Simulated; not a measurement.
# P on Nb(110): change of the work function, part 3 of 4

Aim: the work function of Nb(110) at several coverages of P (hollow site), and the dipole that each adsorbate carries.

Plane-wave DFT, PBE, built-in PAW.

So far, work function, upper face (eV): step 2 (the clean slab) 4.49; step 3 (37 atoms, coverage 0.111 ML, cell 3x3) 4.74.

### 4. The covered slab, k-mesh 6×6×1, coverage 0.25 ML

System of this step: Nb16P (P/Nb(110)). The cell holds 17 atoms: 16 Nb and 1 P. Cell: a = 5.716 Å, b = 5.716 Å, c = 27.243 Å, α = 90.0°, β = 90.0°, γ = 70.5°. Vacuum lies along c.

Another coverage, to see how the dipoles act on each other as their distance changes.

Input file input.yaml:

```yaml
crystal:
  lattice:
    - [4.6669047558, -3.3, 0.0]
    - [4.6669047558, 3.3, 0.0]
    - [0.0, 0.0, 27.2430556071]
  atoms:
    - { symbol: Nb, position: [0.0, 0.0, 0.3303594182] }
    - { symbol: Nb, position: [0.25, 0.25, 0.416012526] }
    - { symbol: Nb, position: [0.0, 0.0, 0.5027365354] }
    - { symbol: Nb, position: [0.25, 0.25, 0.5853464642] }
    - { symbol: Nb, position: [0.0, 0.5, 0.3303594182] }
    - { symbol: Nb, position: [0.25, 0.75, 0.416012526] }
    - { symbol: Nb, position: [0.0, 0.5, 0.5027365354] }
    - { symbol: Nb, position: [0.25, 0.75, 0.5853464642] }
    - { symbol: Nb, position: [0.5, 0.0, 0.3303594182] }
    - { symbol: Nb, position: [0.75, 0.25, 0.416012526] }
    - { symbol: Nb, position: [0.5, 0.0, 0.5027365354] }
    - { symbol: Nb, position: [0.75, 0.25, 0.5853464642] }
    - { symbol: Nb, position: [0.5, 0.5, 0.3303594182] }
    - { symbol: Nb, position: [0.75, 0.75, 0.416012526] }
    - { symbol: Nb, position: [0.5, 0.5, 0.5027365354] }
    - { symbol: Nb, position: [0.75, 0.75, 0.5853464642] }
    - { symbol: P, position: [0.42, 0.42, 0.6696405818] }
kpoints:
  mp_grid: { grid: [6, 6, 1] }
hamiltonian:
  xc: pbe
scf:
  occupations: { method: fermi_dirac, width: 0.1 }
  convergence: { dr2_threshold: 1.0e-08 }
efield:
  axis: 3
  dipole_correction: true
  ramp_position: 0.97
  ramp_width: 0.06
relax:
  f_tol: 0.02
  max_steps: 60
  constraints: [{ sites: [0, 1, 4, 5, 8, 9, 12, 13] }]
output:
  dos: { projected: true, e_range: [-8, 4] }
  write_potential: true
  write_density: true
  volumetric_format: npy
  elf: true
```

The run is started by

```
dft run input.yaml --threads 4 --pin off --max-ram 16384MiB --backend cpu --events-out ev --progress --plain --runs-dir out
```

Numbers of over 12 decimals in the logs are rounded to 6 here.

Log:

```text
[...]
Crystal: 17 atoms, lattice volume = 839.129 Å³
Basis set: ecut = 420 eV, 16403 PW (Γ), exchange–correlation on 80×80×384 points (8 copies of the dense FFT grid, shifted against one another)
Bands: 128, of which v1, the nominal top of the filled ones, is band 107 counted from 1 (106 counted from 0)
Symmetry: 2 space group operations
[...]
k-points: 13 of 36 (time reversal used)
[...]
SCF iter   1: F=—  HF=-73585.480070 eV  |F-HF|=—  |Δ(HF+E_count)|=         —  Δρ=8.73e-3  dr2=1.16e1  ethr=1.77e-3  p=-0.121 e·Å  D=-2.61e-2 V/Å  ΔV_dip=0.71 eV  dr2_dipole=1.36e-1  V_vac-E_F(+/−)=5.60/4.89 eV  ⟨swp⟩=8.8  Hψ=7971  notcnv=0
[...]
SCF iter   9: F=-73585.125700 eV  HF=-73585.125700 eV  |F-HF|=1.99e-8  |Δ(HF+E_count)|=   7.06e-8  Δρ=7.81e-7  dr2=7.44e-9  ethr=4.69e-12  p=-0.164 e·Å  D=-3.54e-2 V/Å  ΔV_dip=0.96 eV  dr2_dipole=1.32e-10  V_vac-E_F(+/−)=5.49/4.53 eV  ⟨swp⟩=11.9  Hψ=12825  notcnv=0
SCF 1 converged in 9 iterations: F = -73585.125700 eV  dr2 = 7.44e-9
[...]
relax step   1: F+E_penalty+E_count = -73585.12569959 eV  Δ(F+E_penalty+E_count) = +0.000e0 eV  max|allowed force component| = 3.274e0 eV/Å  Δτ_max = 0.0000 Å  (9 SCF iters, accepted)
[...]
SCF iter  10: F=-73585.901118 eV  HF=-73585.901118 eV  |F-HF|=6.14e-9  |Δ(HF+E_count)|=   1.53e-8  Δρ=3.57e-7  dr2=3.30e-9  ethr=4.69e-12  p=-0.147 e·Å  D=-3.17e-2 V/Å  ΔV_dip=0.86 eV  dr2_dipole=2.16e-10  V_vac-E_F(+/−)=5.39/4.53 eV  ⟨swp⟩=9.2  Hψ=10737  notcnv=0
SCF 2 converged in 10 iterations: F = -73585.901118 eV  dr2 = 3.30e-9
relax step   2: F+E_penalty+E_count = -73585.90111804 eV  Δ(F+E_penalty+E_count) = -7.754e-1 eV  max|allowed force component| = 2.161e0 eV/Å  Δτ_max = 0.1949 Å  (10 SCF iters, accepted)
SCF iter   1: F=—  HF=-73586.290597 eV  |F-HF|=—  |Δ(HF+E_count)|=         —  Δρ=3.58e-3  dr2=5.36e-1  ethr=3.08e-3  p=-0.147 e·Å  D=-3.17e-2 V/Å  ΔV_dip=0.86 eV  dr2_dipole=4.51e-2  V_vac-E_F(+/−)=5.39/4.53 eV  ⟨swp⟩=4.0  Hψ=3241  notcnv=0
[...]
SCF iter  10: F=-73586.236542 eV  HF=-73586.236542 eV  |F-HF|=5.86e-9  |Δ(HF+E_count)|=   1.56e-8  Δρ=3.35e-7  dr2=1.96e-9  ethr=4.69e-12  p=-0.115 e·Å  D=-2.47e-2 V/Å  ΔV_dip=0.67 eV  dr2_dipole=3.44e-10  V_vac-E_F(+/−)=5.20/4.53 eV  ⟨swp⟩=10.8  Hψ=11672  notcnv=0
SCF 3 converged in 10 iterations: F = -73586.236542 eV  dr2 = 1.96e-9
[...]
relax step   3: F+E_penalty+E_count = -73586.23654248 eV  Δ(F+E_penalty+E_count) = -3.354e-1 eV  max|allowed force component| = 6.489e-1 eV/Å  Δτ_max = 0.1949 Å  (10 SCF iters, accepted)
[...]
relax step   4: F+E_penalty+E_count = -73586.37182343 eV  Δ(F+E_penalty+E_count) = -1.353e-1 eV  max|allowed force component| = 6.135e-1 eV/Å  Δτ_max = 0.1948 Å  (9 SCF iters, accepted)
[...]
relax step   5: F+E_penalty+E_count = -73586.45681334 eV  Δ(F+E_penalty+E_count) = -8.499e-2 eV  max|allowed force component| = 4.057e-1 eV/Å  Δτ_max = 0.2000 Å  (10 SCF iters, accepted)
[...]
relax step   6: F+E_penalty+E_count = -73586.50818388 eV  Δ(F+E_penalty+E_count) = -5.137e-2 eV  max|allowed force component| = 1.991e-1 eV/Å  Δτ_max = 0.1941 Å  (9 SCF iters, accepted)
[...]
relax step   7: F+E_penalty+E_count = -73586.52146261 eV  Δ(F+E_penalty+E_count) = -1.328e-2 eV  max|allowed force component| = 5.720e-2 eV/Å  Δτ_max = 0.0644 Å  (9 SCF iters, accepted)
SCF iter   1: F=—  HF=-73586.524992 eV  |F-HF|=—  |Δ(HF+E_count)|=         —  Δρ=8.04e-4  dr2=1.08e-2  ethr=6.86e-5  p=-0.099 e·Å  D=-2.15e-2 V/Å  ΔV_dip=0.58 eV  dr2_dipole=1.57e-5  V_vac-E_F(+/−)=5.12/4.54 eV  ⟨swp⟩=2.7  Hψ=2939  notcnv=0
[...]
SCF iter   8: F=-73586.523088 eV  HF=-73586.523088 eV  |F-HF|=3.55e-9  |Δ(HF+E_count)|=   3.82e-8  Δρ=2.80e-7  dr2=9.93e-10  ethr=4.69e-12  p=-0.099 e·Å  D=-2.13e-2 V/Å  ΔV_dip=0.58 eV  dr2_dipole=2.25e-13  V_vac-E_F(+/−)=5.12/4.54 eV  ⟨swp⟩=10.6  Hψ=12024  notcnv=0
SCF 8 converged in 8 iterations: F = -73586.523088 eV  dr2 = 9.93e-10
relax step   8: F+E_penalty+E_count = -73586.52308826 eV  Δ(F+E_penalty+E_count) = -1.626e-3 eV  max|allowed force component| = 1.500e-2 eV/Å  Δτ_max = 0.0426 Å  (8 SCF iters, accepted)
[...]
the band table was solved once a step of the walk had ended and its energy, with any forces and stress, was formed, with the checks that follow a solve (7322 applications of the Hamiltonian). They found nothing against the state; the energy, forces and stress were not computed again (output.eigenvalues in the input reference)
SCF converged after 8 iterations
Free energy (F): -73586.523088 eV
[...]
Internal energy: -73585.787432 eV  (E = F + TS)
E sigma→0 (E₀):  -73586.155260 eV
Entropy (-TS):   -0.735656 eV (-43.274 meV/atom)
Fermi energy:    3.322633 eV
Dipole field:    D = -0.021314 V/Å  (p = -0.098839 e·Å, saw-weighted, corrected)
Work function:   Φ+ = 5.1194 eV   Φ− = 4.5387 eV
[...]
--- Forces (eV/Å), atoms counted from 1 ---
  atom   1  Nb     0.00087040    -0.00000000     0.26979967
  atom   2  Nb     0.01445606     0.00000000    -0.25988805
  atom   3  Nb     0.00142675     0.00000000    -0.01499652
  atom   4  Nb    -0.00212723    -0.00000000     0.00278669
  atom   5  Nb     0.00046172     0.00032960     0.30942518
  atom   6  Nb    -0.00303577    -0.01459703    -0.34101242
  atom   7  Nb     0.00467867    -0.00422156     0.00472429
  atom   8  Nb    -0.00314884     0.00852666    -0.00406365
  atom   9  Nb     0.00046172    -0.00032960     0.30942518
  atom  10  Nb    -0.00303577     0.01459703    -0.34101242
  atom  11  Nb     0.00467867     0.00422156     0.00472429
  atom  12  Nb    -0.00314884    -0.00852666    -0.00406365
  atom  13  Nb    -0.00072389     0.00000000     0.31560172
  atom  14  Nb    -0.02309153    -0.00000000    -0.25944861
  atom  15  Nb    -0.00032607     0.00000000    -0.00572634
  atom  16  Nb     0.00611828     0.00000000     0.00530570
  atom  17  P      0.00547966    -0.00000000     0.00842057
  max |Σ_I F_I| component: 6.01e-6 eV/Å
--- Band table (eV; the first three rows and the last of 13) ---
  k-point 0: bands = [... 103 lower, 3.4718, 3.5497, 3.6772, 3.8939, 4.0488, 4.0875, 4.2977, 4.8780, ... 17 higher]
  k-point 1: bands = [... 103 lower, 3.3337, 3.4232, 3.5298, 3.6431, 3.7706, 3.9459, 4.2225, 4.3845, ... 17 higher]
  k-point 2: bands = [... 103 lower, 3.0663, 3.0829, 3.2035, 3.2572, 3.2949, 3.5334, 3.6606, 3.7312, ... 17 higher]
  k-point 12: bands = [... 103 lower, 3.1144, 3.3487, 3.3632, 3.4788, 3.4877, 3.4937, 3.4988, 3.6418, ... 17 higher]
--- Relaxed structure (8 steps of the walk, 8 accepted, 0 SCFs on fresh bases) ---
  F+E_penalty+E_count = -73586.52308826 eV   max|allowed force component| = 1.500e-2 eV/Å
  atoms:
    - { symbol: Nb, position: [0.0, 0.0, 0.3303594182] }
    - { symbol: Nb, position: [0.250000, 0.250000, 0.416012526] }
    - { symbol: Nb, position: [-0.000172269, -0.000172269, 0.501587] }
    - { symbol: Nb, position: [0.261344, 0.261344, 0.588541] }
    - { symbol: Nb, position: [-2.7755575615628914e-17, 0.5, 0.3303594182] }
    - { symbol: Nb, position: [0.250000, 0.750000, 0.416012526] }
    - { symbol: Nb, position: [-0.000404212, 0.499846, 0.502638] }
    - { symbol: Nb, position: [0.237395, 0.762099, 0.586301] }
    - { symbol: Nb, position: [0.5, -2.7755575615628914e-17, 0.3303594182] }
    - { symbol: Nb, position: [0.750000, 0.250000, 0.416012526] }
    - { symbol: Nb, position: [0.499846, -0.000404212, 0.502638] }
    - { symbol: Nb, position: [0.762099, 0.237395, 0.586301] }
    - { symbol: Nb, position: [0.500000, 0.500000, 0.3303594182] }
    - { symbol: Nb, position: [0.750000, 0.750000, 0.416012526] }
    - { symbol: Nb, position: [0.499746, 0.499746, 0.502574] }
    - { symbol: Nb, position: [0.737642, 0.737642, 0.588486] }
    - { symbol: P, position: [0.498940, 0.498940, 0.649009] }
```

Elapsed: 6.3 min, on 4 threads of Arm Neoverse V1, shared host; peak memory 2.9 GiB.

Relaxation path:

| step | energy less that of the first step (eV) | largest force component (eV/Å) |
| --- | --- | --- |
| 1 | 0.0000 | 3.2739 |
| 2 | -0.7754 | 2.1611 |
| 3 | -1.1108 | 0.6489 |
| 4 | -1.2461 | 0.6135 |
| 5 | -1.3311 | 0.4057 |
| 6 | -1.3825 | 0.1991 |
| 7 | -1.3958 | 0.0572 |
| 8 | -1.3974 | 0.0150 |

The run keeps the 2 symmetry operations that it works with, so distortions that break them were not tested.

The atoms that moved most (Å):

| atom | dx | dy | dz | length |
| --- | --- | --- | --- | --- |
| P17 | 0.737 | 0.000 | -0.562 | 0.927 |
| Nb16 | -0.115 | 0.000 | 0.086 | 0.144 |
| Nb4 | 0.106 | 0.000 | 0.087 | 0.137 |
| Nb12 | -0.002 | -0.082 | 0.026 | 0.086 |
| Nb8 | -0.002 | 0.082 | 0.026 | 0.086 |
| Nb3 | -0.002 | 0.000 | -0.031 | 0.031 |
| Nb15 | -0.002 | 0.000 | -0.004 | 0.005 |

The relaxed structure:

```
Nb P
1.0
     4.66690   -3.30000    0.00000
     4.66690    3.30000    0.00000
     0.00000    0.00000   27.24306
Nb P
16 1
Direct
  0.00000 0.00000 0.33036
  0.25000 0.25000 0.41601
  0.99983 0.99983 0.50159
  0.26134 0.26134 0.58854
  0.00000 0.50000 0.33036
  0.25000 0.75000 0.41601
  0.99960 0.49985 0.50264
  0.23739 0.76210 0.58630
  0.50000 0.00000 0.33036
  0.75000 0.25000 0.41601
  0.49985 0.99960 0.50264
  0.76210 0.23739 0.58630
  0.50000 0.50000 0.33036
  0.75000 0.75000 0.41601
  0.49975 0.49975 0.50257
  0.73764 0.73764 0.58849
  0.49894 0.49894 0.64901
```

Numbers from this step:

- energy at zero smearing: -73586.1553 eV
- work function, upper face: 5.119 eV
- work function, lower face: 4.539 eV
- dipole along the normal: -0.09884 e·Å
- step between the vacuum levels: 0.5807 eV

The density of states has structure finer than the step of the table below, so its rows give means over 0.2 eV, whole bins alone (the curve runs from -8 to 1.5 eV). Peaks (eV: height): -2.50: 31.5, -1.71: 33.0, -1.50: 41.6, -1.35: 52.1, -0.96: 26.5, -0.51: 37.8, -0.21: 30.3.

Density of states against energy, zero at the Fermi level; means over each step:

energy (eV), density of states (states/eV a cell) and a bar:
```
     -5.6        0.0 
     -5.4        0.6 
     -5.2        1.0 #
     -5.0        1.0 #
     -4.8        1.1 #
     -4.6        1.2 #
     -4.4        1.9 ##
     -4.2        3.1 ###
     -4.0        3.1 ###
     -3.8        4.0 ####
     -3.6        8.4 #######
     -3.4       16.2 ##############
     -3.2       16.5 ##############
     -3.0       21.0 ##################
     -2.8       23.0 ####################
     -2.6       23.8 #####################
     -2.4       22.9 ####################
     -2.2       15.3 #############
     -2.0       14.2 ############
     -1.8       13.1 ############
     -1.6       24.4 #####################
     -1.4       34.2 ##############################
     -1.2       25.9 #######################
     -1.0       23.1 ####################
     -0.8       20.2 ##################
     -0.6       27.6 ########################
     -0.4       29.1 ##########################
     -0.2       26.3 #######################
      0.0       22.6 ####################
      0.2       19.6 #################
      0.4       14.1 ############
      0.6       11.6 ##########
      0.8       13.0 ###########
      1.0       12.0 ###########
      1.2       11.6 ##########
      1.4       14.0 ############
```

Projected DOS per atom over height of the atomic layer and energy from the Fermi level. Layers: Nb4 Nb4 Nb4 Nb4 P from below.

Ten even steps from '_' (0.00 states/eV) to '@' (2.28 states/eV), each cell a mean:
```
==::::--..
==::::--..
++::::==::
**++++##::
@@**####--
**==++++::
%%%%%%**--
====++====
========--
**##++==**
--++++==**
::------==
______....
__________
__________
__________
__________
__________
__________
__________
__________
__________
```
Columns: height of the atomic layer (Å) from 9 to 17.7 (not evenly spaced); rows upwards: energy from the Fermi level (eV) from -7.96 to 1.45.

Valence density in the ca plane at fractional y = 0.499, with atoms of Nb and P within 0.2 Å of it. It is the smooth field of the valence electrons, not physical close to the nuclei.

Ten steps, logarithmic in the rise over the least value, from '0' (0.0 e/Å³) to '9' (5.0 e/Å³), each cell a mean:
```
99864333334699985333332110000000000000000000
88643333333578864333332210000000000000000000
55433344333345543334433221000000000000000000
44333344433334433344443332110000000000000000
55433344333445543334444444321000000000000000
88743333333578864333345555431000000000000000
99864333334699985333345545542100000000000000
99964333334799985333345524542100000000000000
99854333334689975333345555532000000000000000
77543333333467654333444555421000000000000000
44433344333344433334444433210000000000000000
44433344333344443344433222100000000000000000
77543334333467654334432211000000000000000000
99854333334689975333332110000000000000000000
99964333334799985333332110000000000000000000
```
Columns run along c (16.0 Å, from fractional 0.33 to 0.91 of the cell), rows up along a (5.7 Å). Atoms in or near the plane, at fractional coordinates: Nb at (0.33, 0.00), Nb at (0.50, 0.00), Nb at (0.33, 0.50), Nb at (0.50, 0.50), P at (0.65, 0.50).

ELF in the ca plane at fractional y = 0.499, with atoms of Nb and P within 0.2 Å of it. It is the smooth field of the valence electrons, not physical close to the nuclei.

Values, 8 rows by 16 columns, each cell a mean:
```
0.64 0.36 0.35 0.34 0.54 0.54 0.33 0.31 0.28 0.09 0.01 0.00 0.00 0.00 0.00 0.00
0.31 0.39 0.27 0.40 0.30 0.29 0.38 0.27 0.40 0.38 0.17 0.02 0.00 0.00 0.00 0.00
0.40 0.36 0.28 0.38 0.33 0.33 0.37 0.31 0.70 0.80 0.55 0.12 0.01 0.00 0.00 0.00
0.60 0.38 0.37 0.34 0.56 0.57 0.31 0.43 0.43 0.62 0.77 0.22 0.01 0.00 0.00 0.00
0.64 0.36 0.35 0.34 0.54 0.55 0.31 0.41 0.55 0.71 0.74 0.20 0.01 0.00 0.00 0.00
0.31 0.39 0.27 0.40 0.30 0.29 0.39 0.29 0.64 0.73 0.46 0.09 0.01 0.00 0.00 0.00
0.40 0.36 0.28 0.38 0.33 0.33 0.36 0.27 0.33 0.26 0.10 0.01 0.00 0.00 0.00 0.00
0.60 0.39 0.37 0.34 0.56 0.56 0.34 0.33 0.29 0.07 0.01 0.00 0.00 0.00 0.00 0.00
```
Columns run along c (16.0 Å, from fractional 0.33 to 0.91 of the cell), rows up along a (5.7 Å). Atoms in or near the plane, at fractional coordinates: Nb at (0.33, 0.00), Nb at (0.50, 0.00), Nb at (0.33, 0.50), Nb at (0.50, 0.50), P at (0.65, 0.50).

Electrostatic potential energy in the ca plane at fractional y = 0.499, with atoms of Nb and P within 0.2 Å of it. With pseudopotentials it is smooth inside the atoms' cores, unlike the true potential.

Values in eV, 8 rows by 16 columns, each cell a mean:
```
-51  -4   4   3 -36 -38   2   3   6   8   8   8   8   8   8   8
 -5   4   1   4  -2  -2   3   0   5   7   8   8   8   8   8   8
-13   3   2   4  -8  -8   3   2  -2   0   8   8   8   8   8   8
-61  -6   4   2 -45 -46   2   3 -37 -34   6   8   8   8   8   8
-52  -4   4   3 -37 -38   3   3 -29 -25   7   8   8   8   8   8
 -4   4   1   4  -1  -2   3   1   2   4   8   8   8   8   8   8
-14   3   2   4  -8  -8   3   1   5   8   8   8   8   8   8   8
-61  -6   4   2 -45 -46   2   4   6   8   8   8   8   8   8   8
```
Columns run along c (16.0 Å, from fractional 0.33 to 0.91 of the cell; values clipped at the 3rd and 97th percentile), rows up along a (5.7 Å). Atoms in or near the plane, at fractional coordinates: Nb at (0.33, 0.00), Nb at (0.50, 0.00), Nb at (0.33, 0.50), Nb at (0.50, 0.50), P at (0.65, 0.50).

The relaxation took 8 steps and lowered the energy by 1.4 eV; the largest force on the free atoms ends at 0.015 eV/Å.

By hand: a sheet of dipoles makes a step −p/(ε₀A) in the electron's potential. With e/ε₀ = 180.95 V·Å, p = -0.09884 e·Å and A = 30.80 Å², that is −180.95 × (-0.09884) / 30.80 = +0.581 eV, and the two vacuum levels of the run differ by +0.581 eV.

The covered face has 5.12 eV, +0.63 eV against the clean one; the bare back face has moved by +0.01 eV, a measure of how thin the slab is.

### 5. The covered slab, k-mesh 6×6×1, coverage 0.5 ML

System of this step: Nb8P (P/Nb(110)). The cell holds 18 atoms: 16 Nb and 2 P. Its edges and angles: a = 5.716 Å, b = 5.716 Å, c = 27.243 Å, α = 90.0°, β = 90.0°, γ = 70.5°. Vacuum lies along c.

Another coverage, to see how the dipoles act on each other as their distance changes.

input.yaml: that of step 4 with these lines changed.

```diff
@@ -23,2 +23,3 @@
     - { symbol: P, position: [0.42, 0.42, 0.6696405818] }
+    - { symbol: P, position: [0.92, 0.42, 0.6696405818] }
 kpoints:
```

Log:

```text
[...]
Crystal: 18 atoms, lattice volume = 839.129 Å³
Basis set: ecut = 420 eV, 16403 PW (Γ), exchange–correlation on 80×80×384 points (8 copies of the dense FFT grid, shifted against one another)
Bands: 131, of which v1, the nominal top of the filled ones, is band 109 counted from 1 (108 counted from 0)
Symmetry: 2 space group operations
[...]
- { symbol: Nb, position: [0.500000, 0.500000, 0.3303594182] }
    - { symbol: Nb, position: [0.750000, 0.750000, 0.416012526] }
    - { symbol: Nb, position: [0.499934, 0.500145, 0.502370] }
    - { symbol: Nb, position: [0.734717, 0.754445, 0.588160] }
    - { symbol: P, position: [0.500249, 0.500122, 0.653022] }
    - { symbol: P, position: [1.000249, 0.500122, 0.653022] }
[key lines of the parts left out:]
SCF converged after 8 iterations
Free energy (F): -74343.790130 eV
Fermi energy:    3.485803 eV
Dipole field:    D = -0.030437 V/Å  (p = -0.141147 e·Å, saw-weighted, corrected)
Work function:   Φ+ = 5.3695 eV   Φ− = 4.5403 eV
```

Wall time 8.6 min (4 threads); peak memory 3.5 GiB; 34 min of CPU time.

Step by step:

| step | energy less that of the first step (eV) | largest force component (eV/Å) |
| --- | --- | --- |
| 1 | 0.0000 | 2.2915 |
| 2 | -1.1371 | 0.9682 |
| 3 | -1.5395 | 0.6505 |
| 4 | -1.7806 | 0.4976 |
| 5 | -1.9231 | 0.1488 |
| 6 | -1.9690 | 0.0378 |
| 7 | -1.9708 | 0.0132 |

Forces are held to the 2 operations that the run works with; a distortion that breaks them can't arise in this run.

The atoms that moved most (Å):

| atom | dx | dy | dz | length |
| --- | --- | --- | --- | --- |
| P18 | 0.748 | 0.000 | -0.453 | 0.875 |
| P17 | 0.748 | 0.000 | -0.453 | 0.875 |
| Nb4 | 0.058 | -0.064 | 0.075 | 0.114 |
| Nb12 | 0.058 | -0.064 | 0.075 | 0.114 |
| Nb16 | -0.051 | 0.065 | 0.077 | 0.113 |
| Nb8 | -0.051 | 0.065 | 0.077 | 0.113 |
| Nb11 | 0.001 | 0.000 | -0.020 | 0.020 |
| Nb3 | 0.001 | 0.000 | -0.020 | 0.020 |

Final coordinates:

```xyz
18
Lattice="4.6669 -3.3000 0.0000 4.6669 3.3000 0.0000 0.0000 0.0000 27.2431" Properties=species:S:1:pos:R:3
Nb    0.0000    0.0000    9.0000
Nb    2.3335    0.0000   11.3335
Nb    0.0005    0.0001   13.6765
Nb    2.3912   -0.0635   16.0215
Nb    2.3335    1.6500    9.0000
Nb    4.6669    1.6500   11.3335
Nb    2.3338    1.6507   13.6861
Nb    4.6163    1.7151   16.0233
Nb    2.3335   -1.6500    9.0000
Nb    4.6669   -1.6500   11.3335
Nb    2.3340   -1.6499   13.6765
Nb    4.7247   -1.7135   16.0215
Nb    4.6669    0.0000    9.0000
Nb    7.0004    0.0000   11.3335
Nb    4.6673    0.0007   13.6861
Nb    6.9498    0.0651   16.0233
P     4.6686   -0.0004   17.7903
P     7.0021   -1.6504   17.7903
```

The density of states has structure finer than the step of the table below, so its rows give means over 0.25 eV, whole bins alone (the curve runs from -8 to 1.56 eV). Peaks (eV: height): -2.470: 29.7, -1.530: 38.5, -1.410: 41.7, -1.350: 42.8, -1.110: 32.7, -0.540: 31.5, -0.300: 36.8.

Density of states against energy, zero at the Fermi level; means over each step:

| energy (eV) | density of states (states/eV a cell) |
| --- | --- |
| -5.75 | 0 |
| -5.50 | 0.157 |
| -5.25 | 1.00 |
| -5.00 | 1.06 |
| -4.75 | 2.55 |
| -4.50 | 3.20 |
| -4.25 | 3.89 |
| -4.00 | 4.77 |
| -3.75 | 5.71 |
| -3.50 | 11.1 |
| -3.25 | 18.2 |
| -3.00 | 21.6 |
| -2.75 | 21.3 |
| -2.50 | 24.6 |
| -2.25 | 17.7 |
| -2.00 | 15.6 |
| -1.75 | 20.7 |
| -1.50 | 30.1 |
| -1.25 | 29.0 |
| -1.00 | 21.7 |
| -0.75 | 21.0 |
| -0.50 | 29.7 |
| -0.25 | 28.1 |
| 0.00 | 21.1 |
| 0.25 | 17.2 |
| 0.50 | 11.3 |
| 0.75 | 11.5 |
| 1.00 | 11.8 |
| 1.25 | 12.8 |

The relaxation took 7 steps and lowered the energy by 2.0 eV; the largest force on the free atoms ends at 0.013 eV/Å.

The covered face has 5.37 eV, +0.88 eV against the clean one; the bare back face has moved by +0.01 eV, a measure of how thin the slab is.

(Part 3 of 4 ends here.)

[Logs are printed without paths, hosts, clocks, repeated set-up lines and the standing remarks that a program may print on its own settings, such as how far it seeks lower states.]

[Hosts, paths, dates, database ids (printed as entryN), source tags and the programs' standing remarks are cut or masked in the printed files.]

[Maps of the electrostatic potential energy from the program leave out the sawtooth potential of an applied field or a dipole correction, so their vacuum need not be flat; planar profiles and work functions include it.]

[The density of states shown here was stored with 400 of the rows of the run's finer table, so its peaks can read low, often by over a quarter, or be missed, and its means over a window can be off by a tenth or more.]
